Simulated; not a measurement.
# Calculated records

**Alpha-In2S3 ferroelectric layer monolayer in a perpendicular field**

The cell holds 5 atoms: 3 S and 2 In. Cell: a = 3.882 Å, b = 3.882 Å, c = 24.393 Å, α = 90.0°, β = 90.0°, γ = 120.0°. Vacuum lies along c.

```xyz
5
Lattice="3.8818 0.0000 0.0000 -1.9409 3.3617 0.0000 0.0000 0.0000 24.3934" Properties=species:S:1:pos:R:3
S     0.0000    0.0000    9.0000
In    0.0000    2.2411   10.1615
S     0.0000    2.2411   12.5565
In    1.9409    1.1206   14.1749
S     0.0000    0.0000   15.3934
```

```
method                                     : plane-wave DFT, PBE-D3(BJ), built-in PAW (set soft_1); PAW set soft_1 (and 1 further level or step)
program                                    : unnamed code
settings of one run                        : cutoff 420 eV, 12×12×1 k-mesh, smearing width 0.02585 eV, 1 layers, stack alpha-In2S3 ferroelectric layer monolayer, PAW set soft 1
cost                                       : 4 runs, 2.4 min in all on 2 threads of Arm Neoverse V2, shared host (the runs of this entry)
notes                                      : The program’s warnings: xc potential rough in thin density. Semilocal functionals give gaps that are too small, and excitons are not included. Spin-orbit coupling is left out, which matters for the bands of elements this heavy.
gap without field                          : 1.23 eV
ionisation energy, upper face              : 7.03 eV
electron affinity, upper face              : 5.81 eV
step between the vacuum levels             : 1.47 eV
equivalent conductor thickness, atoms held : 7.81 Å
```

The induced dipole equals that of a perfect conductor 7.81 Å thick, while the outer atoms lie 6.39 Å apart; an out-of-plane ε follows only once a thickness t is chosen, by 1 − 1/ε = 7.81 Å / t. The two faces differ: the vacuum level above lies 1.47 eV higher than the one below.

[Logs are printed without paths, hosts, clocks, repeated set-up lines and the standing remarks that a program may print on its own settings, such as how far it seeks lower states.]

[Hosts, paths, dates, database ids (printed as entryN), source tags and the programs' standing remarks are cut or masked in the printed files.]

[Maps of the electrostatic potential energy from the program leave out the sawtooth potential of an applied field or a dipole correction, so their vacuum need not be flat; planar profiles and work functions include it.]
